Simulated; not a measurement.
```cif
data_b4sbp3h4
_symmetry_space_group_name_H-M 'P 1'
_symmetry_Int_Tables_number 1
_cell_length_a 21.8765
_cell_length_b 22.0895
_cell_length_c 10.0000
_cell_angle_alpha 90.000
_cell_angle_beta 90.000
_cell_angle_gamma 90.000
_cell_volume 4832.41
loop_
_atom_site_label
_atom_site_type_symbol
_atom_site_fract_x
_atom_site_fract_y
_atom_site_fract_z
_atom_site_occupancy
P1 P 0.45266 0.28001 0.49685 1
B2 B 0.27599 0.43193 0.48170 1
Sb3 Sb 0.31029 0.34444 0.55491 1
B4 B 0.41133 0.35091 0.52885 1
P5 P 0.45074 0.42395 0.56242 1
B6 B 0.28576 0.57510 0.48072 1
P7 P 0.32123 0.50020 0.51873 1
B8 B 0.40372 0.49442 0.56425 1
Sb9 Sb 0.44854 0.57716 0.63381 1
P10 P 0.32193 0.64880 0.51202 1
B11 B 0.40515 0.65563 0.53663 1
P12 P 0.45386 0.72367 0.52370 1
B13 B 0.53464 0.26784 0.49267 1
B14 B 0.53625 0.42895 0.55997 1
Sb15 Sb 0.58756 0.34449 0.56182 1
B16 B 0.68015 0.35430 0.48691 1
P17 P 0.71012 0.43061 0.49255 1
B18 B 0.54326 0.57514 0.56448 1
P19 P 0.58169 0.50055 0.55799 1
B20 B 0.66488 0.50069 0.51521 1
P21 P 0.70448 0.57507 0.50732 1
B22 B 0.53683 0.71763 0.49442 1
P23 P 0.58185 0.64770 0.52612 1
B24 B 0.66425 0.64675 0.48214 1
H25 H 0.41448 0.23058 0.46353 1
H26 H 0.22513 0.43685 0.43900 1
H27 H 0.29238 0.29778 0.42321 1
H28 H 0.23442 0.57459 0.43934 1
H29 H 0.29399 0.69680 0.44071 1
H30 H 0.42763 0.77218 0.45096 1
H31 H 0.55784 0.22051 0.46552 1
H32 H 0.71051 0.31136 0.45802 1
H33 H 0.76926 0.44099 0.44013 1
H34 H 0.76303 0.57126 0.44805 1
H35 H 0.56365 0.76184 0.45777 1
H36 H 0.69092 0.69156 0.44937 1
_calc_subject 'Structural relaxation of h-BP hexagonal flake, H-capped, Sb on P sites (36 atoms)'
_calc_method 'Kohn-Sham DFT, PBE, PAW (set soft_2), plane waves'
_calc_program 'unnamed code'
_calc_settings_of_one_run 'cutoff 420 eV, 1×1×1 k-mesh, Gaussian occupations, smearing width 0.025 eV'
_calc_cost '3 runs, 4.1 min in all on 4 threads of Intel Xeon Platinum 8259CL at 2.50GHz (Skylake/Cascade Lake), shared host (the runs of this entry)'
_calc_notes 'The program’s warnings: xc potential rough in thin density. Between filled and empty levels lie 1.71 eV (at Γ alone); a semilocal functional tends to put such gaps too low. The main run has no spin polarisation, so any moments at edges, vacancies or dangling bonds can’t form in it. The levels lack spin–orbit coupling, which is large for the heavy elements here.'
_calc_energy_change_in_the_relaxation '-227.7 meV/atom'
_calc_r_m_s_displacement '0.513 Å'
_calc_largest_displacement '1.322 Å'
_calc_free_energy_per_atom '-786.3849 eV/atom'
_calc_r_m_s_force_component '0.0024 eV/Å'
_calc_spacing_of_highest_filled_and_lowest_empty_level '1.714 eV'
_calc_wall_time_of_the_3_dft_runs '4.1 min'
```

[Logs are printed without paths, hosts, clocks, repeated set-up lines and the standing remarks that a program may print on its own settings, such as how far it seeks lower states.]

[Hosts, paths, dates, database ids (printed as entryN), source tags and the programs' standing remarks are cut or masked in the printed files.]
